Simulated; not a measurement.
## BiCl3 monolayer in a perpendicular field

What dipole does a perpendicular field induce in the BiCl3 monolayer, and does the gap follow? A positive field points along +c.

Method: plane-wave DFT, PBE-D3(BJ), built-in PAW (set soft_1); PAW set soft_1.

### Step 1. The starting structure

The cell holds 8 atoms: 6 Cl and 2 Bi. Its edges and angles: a = 6.191 Å, b = 6.191 Å, c = 36.623 Å, α = 90.0°, β = 90.0°, γ = 120.0°. Vacuum lies along c.

### Step 2. Relaxing the slab

The starting cell is a guess, so the in-plane lattice and the atoms are relaxed first, with the slab cut off from its images along the normal.

File input.yaml:

```yaml
crystal:
  lattice:
    - [6.191, 0.0, 0.0]
    - [-3.0955, 5.3615632748, 0.0]
    - [0.0, 0.0, 36.6230960004]
  atoms:
    - { symbol: Cl, position: [0.64, 0.0, 0.4614574366] }
    - { symbol: Cl, position: [0.0, 0.64, 0.4614574366] }
    - { symbol: Cl, position: [0.36, 0.36, 0.4614574366] }
    - { symbol: Bi, position: [0.3333333333, 0.6666666667, 0.5] }
    - { symbol: Bi, position: [0.6666666667, 0.3333333333, 0.5] }
    - { symbol: Cl, position: [0.36, 0.0, 0.5385425634] }
    - { symbol: Cl, position: [0.0, 0.36, 0.5385425634] }
    - { symbol: Cl, position: [0.64, 0.64, 0.5385425634] }
  periodic: [true, true, false]
kpoints:
  mp_grid: { grid: [6, 6, 1] }
hamiltonian:
  xc: pbe
  dispersion: d3bj
  pseudopotentials: { kind: paw, paw: { folder: soft_1 } }
scf:
  occupations: { method: fermi_dirac, width: 0.05 }
  convergence: { dr2_threshold: 1.0e-09 }
relax:
  f_tol: 0.004
  max_steps: 90
  cell: {}
output:
  write_potential: true
  write_density: true
  volumetric_format: npy
```

Run with:

```sh
dft run input.yaml --threads 2 --pin off --max-ram 3072MiB --backend cpu --events-out ev --progress --plain --runs-dir out
```

Numbers of over 12 decimals in the logs are rounded to 6 here.

What it wrote:

```text
Warning: relax.cell: scf.convergence.dr2_threshold = 1e-9 eV is looser than the 4.86523922859e-10 eV advised for a relaxation that steers and ends on the stress (1e-10 eV for each atom of the cell: 8, times the square of relax.cell.stress_2d_tol = 0.05 N/m over 12.8 Å (the atoms' height at the walk's start and 5 Å past either face), 3.899e-2 GPa, over a crystal's default 0.05). What an SCF threshold leaves in a stress goes as its square root, and in the free energy as the threshold itself, and one threshold admits the most on a small cell: [figures from the program's tests cut] Set scf.convergence.dr2_threshold to 4.86523922859e-10 eV or tighter. [rest of the remark cut]
Engine: dft, x86_64-unknown-linux-gnu
Pseudopotentials: kind: paw
Pseudopotential: Cl, paw, valence charge 7, recommended cutoff 420 eV (normal), soft_1/Cl.paw
Pseudopotential: Bi, paw, valence charge 15, recommended cutoff 420 eV (normal), soft_1/Bi.paw
Functional definition: PBE
  parameter kappa = 0.804
  parameter beta = 0.066725
  exchange = pbe_x(kappa = kappa, mu = beta*pi^2/3)
  correlation = pbe_c(beta = beta)
Crystal: 8 atoms, lattice volume = 1215.646 Å³
Basis set: ecut = 420 eV, 23769 PW (Γ), exchange–correlation on 90×90×500 points (8 copies of the dense FFT grid, shifted against one another)
Bands: 44, of which v1, the nominal top of the filled ones, is band 36 counted from 1 (35 counted from 0)
Symmetry: 12 space group operations
Space group: P-31m (ITA 162), of the structure as read, at distance tolerance 1.1e-4 Å
k-points: 7 of 36
Non-local potential: Cl, projectors of the file, l = 0: 2, l = 1: 2, l = 2: 1
Non-local potential: Bi, projectors of the file, l = 0: 2, l = 1: 2, l = 2: 2, l = 3: 1
PAW form: soft (Blöchl's): semilocal exchange-correlation on the pseudo side does not see the compensation charge
PAW one-centre angular grid: Cl, 110 points (default); XC on 64 Gauss nodes
PAW one-centre angular grid: Bi, 590 points (default); XC on 64 Gauss nodes
Initial density: superposition of atomic densities (neutral atoms: chi_scale 0, normalization atom)
Initial wavefunctions: pseudopotential atomic-orbital guess
Functional: x = pbe(κ = 0.804, μ = 0.219515), c = pbe(β = 0.066725)
SCF iter   1: F=—  HF=-31280.367586 eV  |F-HF|=—  |Δ(HF+E_count)|=         —  Δρ=1.41e-2  dr2=3.90e0  ethr=3.10e-3  ⟨swp⟩=24.9  Hψ=2591  notcnv=0
preconditioner: auto → Resta (q_TF=auto, 1.703 Å⁻¹)  ε∞=1.4  [insulator: Δε(μ)=3.686 eV  Ē_g=12.296 eV  σ=0.050 eV  W_gap=1.00  n_scr=108 (ndim 8)  ℏωp=7.7 eV  f_vac=0.816  D(μ)=0.00/eV (n_scr^D=0)  ε∞_Penn≈1.4  vacuum switching on, ρ_ref=1.1e-2 e/Å³]
SCF iter   2: F=—  HF=-31279.145245 eV  |F-HF|=—  |Δ(HF+E_count)|=    1.22e0  Δρ=4.79e-3  dr2=2.19e-1  ethr=3.10e-3  ⟨swp⟩=3.6  Hψ=633  notcnv=0  defer=15
SCF iter   3: F=—  HF=-31279.111955 eV  |F-HF|=—  |Δ(HF+E_count)|=   3.33e-2  Δρ=2.11e-3  dr2=4.11e-2  ethr=3.04e-4  ⟨swp⟩=4.9  Hψ=806  notcnv=0  defer=16
SCF iter   4: F=—  HF=-31279.117331 eV  |F-HF|=—  |Δ(HF+E_count)|=   5.38e-3  Δρ=5.53e-4  dr2=2.64e-3  ethr=5.70e-5  ⟨swp⟩=2.6  Hψ=547  notcnv=0  defer=16
SCF iter   5: F=—  HF=-31279.118382 eV  |F-HF|=—  |Δ(HF+E_count)|=   1.05e-3  Δρ=8.67e-5  dr2=6.51e-5  ethr=3.66e-6  ⟨swp⟩=3.0  Hψ=681  notcnv=0  defer=16
SCF iter   6: F=—  HF=-31279.118384 eV  |F-HF|=—  |Δ(HF+E_count)|=   2.07e-6  Δρ=1.77e-5  dr2=2.63e-6  ethr=9.05e-8  ⟨swp⟩=3.1  Hψ=708  notcnv=0  defer=16
SCF iter   7: F=—  HF=-31279.118347 eV  |F-HF|=—  |Δ(HF+E_count)|=   3.73e-5  Δρ=3.56e-6  dr2=1.04e-7  ethr=3.65e-9  ⟨swp⟩=2.9  Hψ=653  notcnv=0  defer=16
SCF iter   8: F=—  HF=-31279.118347 eV  |F-HF|=—  |Δ(HF+E_count)|=   8.54e-8  Δρ=4.52e-7  dr2=1.75e-9  ethr=1.45e-10  ⟨swp⟩=3.4  Hψ=709  notcnv=0  defer=16
SCF iter   9: F=-31279.118347 eV  HF=-31279.118347 eV  |F-HF|=1.31e-10  |Δ(HF+E_count)|=   2.68e-9  Δρ=1.12e-7  dr2=1.65e-10  ethr=1.39e-12  ⟨swp⟩=12.9  Hψ=2690  notcnv=0
SCF 1 converged in 9 iterations: F = -31279.118347 eV  dr2 = 1.65e-10
  greatest PAW one-centre occupation: 0.992 electrons in one spin orbital (limit 2), on the Bi atom at site 4 (counted from 0), in its partial waves of l = 2
relax step   1: F+E_penalty+E_count = -31279.11834713 eV  Δ(F+E_penalty+E_count) = +0.000e0 eV  max|allowed force component| = 3.897e0 eV/Å  Δτ_max = 0.0000 Å  P = +17.442 N/m  Ω = 1215.646 Å³  fix = [c, alpha, beta]  reactions: c +0.000 N/m  (9 SCF iters, accepted)
Crystal: 8 atoms, lattice volume = 1250.584 Å³
Basis set: ecut = 420 eV, 24531 PW (Γ), exchange–correlation on 90×90×500 points (8 copies of the dense FFT grid, shifted against one another)
Initial density: handed on by an earlier stage of this run
Initial wavefunctions: those handed on with the density
iter 1 solved again at ethr=7.89e-4 eV; its pass at ethr=3.10e-3 eV (dr2=5.68e-1 eV) is discarded
SCF iter   1: F=—  HF=-31283.447527 eV  |F-HF|=—  |Δ(HF+E_count)|=         —  Δρ=3.91e-3  dr2=5.73e-1  ethr=7.89e-4  ⟨swp⟩=2.0  Hψ=2124  notcnv=0
preconditioner: auto → Resta (q_TF=auto, 1.695 Å⁻¹)  ε∞=1.5  [insulator: Δε(μ)=3.814 eV  Ē_g=10.934 eV  σ=0.050 eV  W_gap=1.00  n_scr=108 (ndim 8)  ℏωp=7.6 eV  f_vac=0.810  D(μ)=0.00/eV (n_scr^D=0)  ε∞_Penn≈1.5  vacuum switching on, ρ_ref=8.7e-3 e/Å³]
SCF iter   2: F=—  HF=-31283.297515 eV  |F-HF|=—  |Δ(HF+E_count)|=   1.50e-1  Δρ=1.63e-3  dr2=5.89e-2  ethr=7.89e-4  ⟨swp⟩=3.9  Hψ=722  notcnv=0  defer=4
SCF iter   3: F=—  HF=-31283.288164 eV  |F-HF|=—  |Δ(HF+E_count)|=   9.35e-3  Δρ=7.24e-4  dr2=5.00e-3  ethr=8.19e-5  ⟨swp⟩=2.9  Hψ=616  notcnv=0  defer=4
SCF iter   4: F=—  HF=-31283.288308 eV  |F-HF|=—  |Δ(HF+E_count)|=   1.44e-4  Δρ=1.88e-4  dr2=3.93e-4  ethr=6.95e-6  ⟨swp⟩=2.6  Hψ=608  notcnv=0  defer=4
SCF iter   5: F=—  HF=-31283.288373 eV  |F-HF|=—  |Δ(HF+E_count)|=   6.51e-5  Δρ=4.35e-5  dr2=1.57e-5  ethr=5.46e-7  ⟨swp⟩=2.7  Hψ=619  notcnv=0  defer=4
SCF iter   6: F=—  HF=-31283.288362 eV  |F-HF|=—  |Δ(HF+E_count)|=   1.13e-5  Δρ=1.06e-5  dr2=2.12e-6  ethr=2.17e-8  ⟨swp⟩=2.9  Hψ=658  notcnv=0  defer=4
SCF iter   7: F=—  HF=-31283.288332 eV  |F-HF|=—  |Δ(HF+E_count)|=   3.00e-5  Δρ=3.55e-6  dr2=1.83e-7  ethr=2.94e-9  ⟨swp⟩=3.0  Hψ=634  notcnv=0  defer=4
SCF iter   8: F=—  HF=-31283.288332 eV  |F-HF|=—  |Δ(HF+E_count)|=   2.57e-9  Δρ=8.23e-7  dr2=1.51e-8  ethr=2.54e-10  ⟨swp⟩=3.4  Hψ=712  notcnv=0  defer=4
SCF iter   9: F=—  HF=-31283.288332 eV  |F-HF|=—  |Δ(HF+E_count)|=   2.65e-9  Δρ=3.29e-7  dr2=2.15e-9  ethr=2.10e-11  ⟨swp⟩=2.7  Hψ=582  notcnv=0  defer=4
SCF iter  10: F=-31283.288332 eV  HF=-31283.288332 eV  |F-HF|=1.67e-10  |Δ(HF+E_count)|=  5.24e-10  Δρ=4.04e-8  dr2=2.88e-11  ethr=1.39e-12  ⟨swp⟩=11.6  Hψ=2409  notcnv=0
[...]
relax step   4: F+E_penalty+E_count = -31284.53592319 eV  Δ(F+E_penalty+E_count) = -2.523e-1 eV  max|allowed force component| = 4.449e-2 eV/Å  Δτ_max = 0.1472 Å  P = +0.689 N/m  Ω = 1461.387 Å³  energy of the carried Pulay correction = -2.810e-3 eV  fix = [c, alpha, beta]  reactions: c +0.000 N/m  (9 SCF iters, accepted)
[...]
relax step   5: F+E_penalty+E_count = -31284.57063374 eV  Δ(F+E_penalty+E_count) = -3.471e-2 eV  max|allowed force component| = 3.486e-2 eV/Å  Δτ_max = 0.0297 Å  P = +0.043 N/m  Ω = 1515.838 Å³  energy of the carried Pulay correction = -3.364e-3 eV  fix = [c, alpha, beta]  reactions: c +0.000 N/m  (8 SCF iters, accepted)
[...]
relax step   6: F+E_penalty+E_count = -31284.57456938 eV  Δ(F+E_penalty+E_count) = -3.936e-3 eV  max|allowed force component| = 2.394e-2 eV/Å  Δτ_max = 0.0307 Å  P = +0.086 N/m  Ω = 1538.756 Å³  energy of the carried Pulay correction = -3.591e-3 eV  fix = [c, alpha, beta]  reactions: c +0.000 N/m  (8 SCF iters, accepted)
[...]
relax step   7: F+E_penalty+E_count = -31284.57490218 eV  Δ(F+E_penalty+E_count) = -3.328e-4 eV  max|allowed force component| = 5.835e-3 eV/Å  Δτ_max = 0.0054 Å  P = -0.011 N/m  Ω = 1542.082 Å³  energy of the carried Pulay correction = -3.624e-3 eV  fix = [c, alpha, beta]  reactions: c -0.000 N/m  (7 SCF iters, accepted)
[...]
relax step   8: F+E_penalty+E_count = -31284.57492738 eV  Δ(F+E_penalty+E_count) = -2.519e-5 eV  max|allowed force component| = 7.666e-4 eV/Å  Δτ_max = 0.0023 Å  P = +0.001 N/m  Ω = 1542.035 Å³  energy of the carried Pulay correction = -3.624e-3 eV  fix = [c, alpha, beta]  reactions: c +0.000 N/m  (6 SCF iters, accepted)
Basis set: ecut = 420 eV, 30189 PW (Γ), exchange–correlation on 96×96×500 points (8 copies of the dense FFT grid, shifted against one another)
Initial wavefunctions: pseudopotential atomic-orbital guess (no wavefunctions were taken with the density)
iter 1 solved again at ethr=1.35e-6 eV; its pass at ethr=3.10e-3 eV (dr2=9.70e-4 eV) is discarded
SCF iter   1: F=—  HF=-31284.577129 eV  |F-HF|=—  |Δ(HF+E_count)|=         —  Δρ=1.01e-4  dr2=7.71e-6  ethr=1.35e-6  ⟨swp⟩=4.7  Hψ=3178  notcnv=0  defer=1
preconditioner: auto → Resta (q_TF=auto, 1.637 Å⁻¹)  ε∞=1.5  [insulator: Δε(μ)=3.428 eV  Ē_g=10.045 eV  σ=0.050 eV  W_gap=1.00  n_scr=108 (ndim 8)  ℏωp=6.8 eV  f_vac=0.814  D(μ)=0.00/eV (n_scr^D=0)  ε∞_Penn≈1.5  vacuum switching on, ρ_ref=7.3e-3 e/Å³]
SCF iter   2: F=—  HF=-31284.579347 eV  |F-HF|=—  |Δ(HF+E_count)|=   2.22e-3  Δρ=5.05e-5  dr2=2.23e-6  ethr=1.07e-8  ⟨swp⟩=3.1  Hψ=743  notcnv=0
SCF iter   3: F=—  HF=-31284.580246 eV  |F-HF|=—  |Δ(HF+E_count)|=   8.98e-4  Δρ=8.08e-6  dr2=1.45e-6  ethr=3.10e-9  ⟨swp⟩=3.3  Hψ=804  notcnv=0
SCF iter   4: F=—  HF=-31284.580267 eV  |F-HF|=—  |Δ(HF+E_count)|=   2.11e-5  Δρ=2.89e-6  dr2=3.96e-8  ethr=2.02e-9  ⟨swp⟩=2.7  Hψ=504  notcnv=0
SCF iter   5: F=—  HF=-31284.580277 eV  |F-HF|=—  |Δ(HF+E_count)|=   9.78e-6  Δρ=4.92e-7  dr2=1.76e-9  ethr=5.49e-11  ⟨swp⟩=3.4  Hψ=683  notcnv=0
SCF iter   6: F=-31284.580277 eV  HF=-31284.580277 eV  |F-HF|=1.37e-7  |Δ(HF+E_count)|=   1.22e-7  Δρ=1.89e-7  dr2=6.59e-10  ethr=1.39e-12  ⟨swp⟩=26.6  Hψ=2693  notcnv=0
SCF 9 converged in 6 iterations: F = -31284.580277 eV  dr2 = 6.59e-10
relax step   9: F+E_penalty+E_count = -31284.58027664 eV  Δ(F+E_penalty+E_count) = -5.349e-3 eV  max|allowed force component| = 2.352e-4 eV/Å  Δτ_max = 0.0000 Å  P = +0.019 N/m  Ω = 1542.035 Å³  fix = [c, alpha, beta]  reactions: c +0.000 N/m  stress off target by 1.87e-2 N/m on what of the cell is left free  SCF on the basis re-selected at this cell (its energy is not comparable with the rows above)  (6 SCF iters)
basis re-selected at this cell: Δ(F+E_penalty+E_count) = -5.349e-3 eV, ΔP = +0.017 N/m vs the last step (what re-selecting the basis moved, of the pressure what is left beyond the Pulay correction that the steps carried, after the strain that the cell walked since its last selection, with what the two solves' SCF thresholds leave and, on support functions, any second-order correction that the steps lacked; it is no measure of the basis error at this ecutwfc). The dense FFT grid was sized anew with the basis: this SCF ran on 48×48×250 points, the steps before it on 45×45×250, so part of this shift can come from that change (see relax.cell in the input reference). [rest of the remark cut]
WARN: The output density's exchange-correlation potential varies sharply where the density is thin. Do not read a vacuum level from v_tot or v_xc, or from such a field of the output density. On a cell that repeats whose density bears no net charge and no dipole along the vacuum's axis use v_es (v_loc + v_h of the components); under efield.dipole_correction with no amplitude use v_es + v_field, which holds any externa [...]
SCF converged after 6 iterations
Free energy (F): -31284.580277 eV
Harris-Foulkes:  -31284.580277 eV  (|F-HF|=1.37e-7)
Internal energy: -31284.580277 eV  (E = F + TS)
E sigma→0 (E₀):  -31284.580277 eV
Fermi energy:    -5.975915 eV
--- Per-component energies (eV) ---
  E_band       = -1242.898927
  E_kinetic    = 1412.888938
  E_local      = -90417.105338  (includes V_loc(G=0)·N_el)
  E_nonlocal   = 1005.947894
  E_hartree    = 44155.334080
  E_xc         = -949.528613
  E_vxc        = -961.720949  (∫ρ·V_xc dr)
  E_paw        = -25272.887143  (= ΣΔE_a)
  E_vpaw       = -593.577022  (= ΣTr[D̂ρ^β])
  E_aug_tail   = 0.001027  (compensation charges beyond the density's cutoff)
  E_ewald      = 38781.927387
  E_disp       = -1.158510  (pairwise vdW)
  E_smearing   = -0.000000  (= −TS)
  E_closure    = -0.000000  (closes the sum)
  Σ components = -31284.580277   (vs F -31284.580277, Δ=0.00e0)
--- Forces (eV/Å), atoms counted from 1 ---
  atom   1  Cl     0.00007165    -0.00000000    -0.00023519
  atom   2  Cl    -0.00003582     0.00006205    -0.00023519
  atom   3  Cl    -0.00003582    -0.00006205    -0.00023519
  atom   4  Bi    -0.00000000    -0.00000000     0.00000000
  atom   5  Bi    -0.00000000     0.00000000    -0.00000000
  atom   6  Cl    -0.00007165     0.00000000     0.00023519
  atom   7  Cl     0.00003582    -0.00006205     0.00023519
  atom   8  Cl     0.00003582     0.00006205     0.00023519
  max |Σ_I F_I| component: 7.18e-19 eV/Å
--- 2D stress c σ (N/m, compression-positive) ---
        0.018708       0.000000       0.000000
       -0.000000       0.018708       0.000000
        0.000000       0.000000       0.000000
  P = ½ c Tr σ = 0.0187 N/m
--- Band table (eV; the first three rows and the last of 7) ---
  k-point 0: bands = [... 32 lower, -8.3911, -8.3911, -7.9430, -7.7793, -4.3451, -3.4103, -3.4103, -3.0182, ... 4 higher]
  k-point 1: bands = [... 32 lower, -8.4053, -8.3966, -7.8590, -7.7739, -4.2055, -3.4420, -3.4171, -3.0536, ... 4 higher]
  k-point 2: bands = [... 32 lower, -8.4335, -8.4155, -7.8158, -7.7770, -3.9785, -3.5155, -3.4357, -3.0970, ... 4 higher]
  k-point 6: bands = [... 32 lower, -8.3861, -8.3861, -7.8402, -7.8402, -3.8587, -3.8587, -3.3880, -3.0262, ... 4 higher]
--- Relaxed structure (8 steps of the walk, 8 accepted, 1 SCFs on fresh bases) ---
  F+E_penalty+E_count = -31284.58027664 eV   max|allowed force component| = 2.352e-4 eV/Å   (the final SCF, on the basis selected at the relaxed cell)
  cell:  # Å, volume = 1542.0349 Å³
    - [6.972753, 0, 0]
    - [-3.486376, 6.038581, 0]
    - [0, 0, 36.6230960004]
  atoms:
    - { symbol: Cl, position: [0.646056, -3.336589522321615e-19, 0.457457] }
    - { symbol: Cl, position: [0, 0.646056, 0.457457] }
    - { symbol: Cl, position: [0.353944, 0.353944, 0.457457] }
    - { symbol: Bi, position: [0.333333, 0.666667, 0.5] }
    - { symbol: Bi, position: [0.666667, 0.333333, 0.5] }
    - { symbol: Cl, position: [0.353944, -3.3365895223214657e-19, 0.542543] }
    - { symbol: Cl, position: [5.551115123125783e-17, 0.353944, 0.542543] }
    - { symbol: Cl, position: [0.646056, 0.646056, 0.542543] }
```

It took 1.7 min on 2 threads of Intel Xeon Platinum 8375C at 2.90GHz (Ice Lake), shared host; peak memory 1.8 GiB.

Step by step:

| step | energy less that of the first step (eV) | largest force component (eV/Å) | volume (Å³) |
| --- | --- | --- | --- |
| 1 | 0.0000 | 3.8972 | 1215.65 |
| 2 | -4.1700 | 1.2343 | 1250.58 |
| 3 | -5.1653 | 0.3641 | 1352.94 |
| 4 | -5.4176 | 0.0445 | 1461.39 |
| 5 | -5.4523 | 0.0349 | 1515.84 |
| 6 | -5.4562 | 0.0239 | 1538.76 |
| 7 | -5.4566 | 0.0058 | 1542.08 |
| 8 | -5.4566 | 0.0008 | 1542.04 |
| 9* | -5.4619 | 0.0002 | 1542.04 |

Relaxation steps marked * repeat the geometry before them on a plane-wave basis chosen anew for their cell, so energy and pressure can jump there.

The run keeps the 12 symmetry operations that it works with, so distortions that break them were not tested.

| cell as run | before | after | change |
| --- | --- | --- | --- |
| a (Å) | 6.191 | 6.973 | +12.6 % |
| b (Å) | 6.191 | 6.973 | +12.6 % |

The atoms that moved most (Å, along periodic axes as changes of fractional coordinates times the final cell, across vacuum about the mean position):

| atom | dx | dy | dz | length |
| --- | --- | --- | --- | --- |
| Cl6 | -0.042 | 0.000 | 0.146 | 0.152 |
| Cl7 | 0.021 | -0.037 | 0.146 | 0.152 |
| Cl8 | 0.021 | 0.037 | 0.146 | 0.152 |
| Cl2 | -0.021 | 0.037 | -0.146 | 0.152 |
| Cl3 | -0.021 | -0.037 | -0.146 | 0.152 |
| Cl1 | 0.042 | 0.000 | -0.146 | 0.152 |

The relaxed structure:

```cif
data_structure
_symmetry_space_group_name_H-M 'P 1'
_symmetry_Int_Tables_number 1
_cell_length_a 6.9728
_cell_length_b 6.9728
_cell_length_c 36.6231
_cell_angle_alpha 90.000
_cell_angle_beta 90.000
_cell_angle_gamma 120.000
_cell_volume 1542.03
loop_
_atom_site_label
_atom_site_type_symbol
_atom_site_fract_x
_atom_site_fract_y
_atom_site_fract_z
_atom_site_occupancy
Cl1 Cl 0.64606 0.00000 0.45746 1
Cl2 Cl 0.00000 0.64606 0.45746 1
Cl3 Cl 0.35394 0.35394 0.45746 1
Bi4 Bi 0.33333 0.66667 0.50000 1
Bi5 Bi 0.66667 0.33333 0.50000 1
Cl6 Cl 0.35394 0.00000 0.54254 1
Cl7 Cl 0.00000 0.35394 0.54254 1
Cl8 Cl 0.64606 0.64606 0.54254 1
```

Numbers from this step:

```
gap on the k-mesh : 3.429 eV
```

The lattice constant a goes from 6.191 to 6.973 Å.

[end of part 1 of 2]

[Logs are printed without paths, hosts, clocks, repeated set-up lines and the standing remarks that a program may print on its own settings, such as how far it seeks lower states.]

[Hosts, paths, dates, database ids (printed as entryN), source tags and the programs' standing remarks are cut or masked in the printed files.]

[Maps of the electrostatic potential energy from the program leave out the sawtooth potential of an applied field or a dipole correction, so their vacuum need not be flat; planar profiles and work functions include it.]
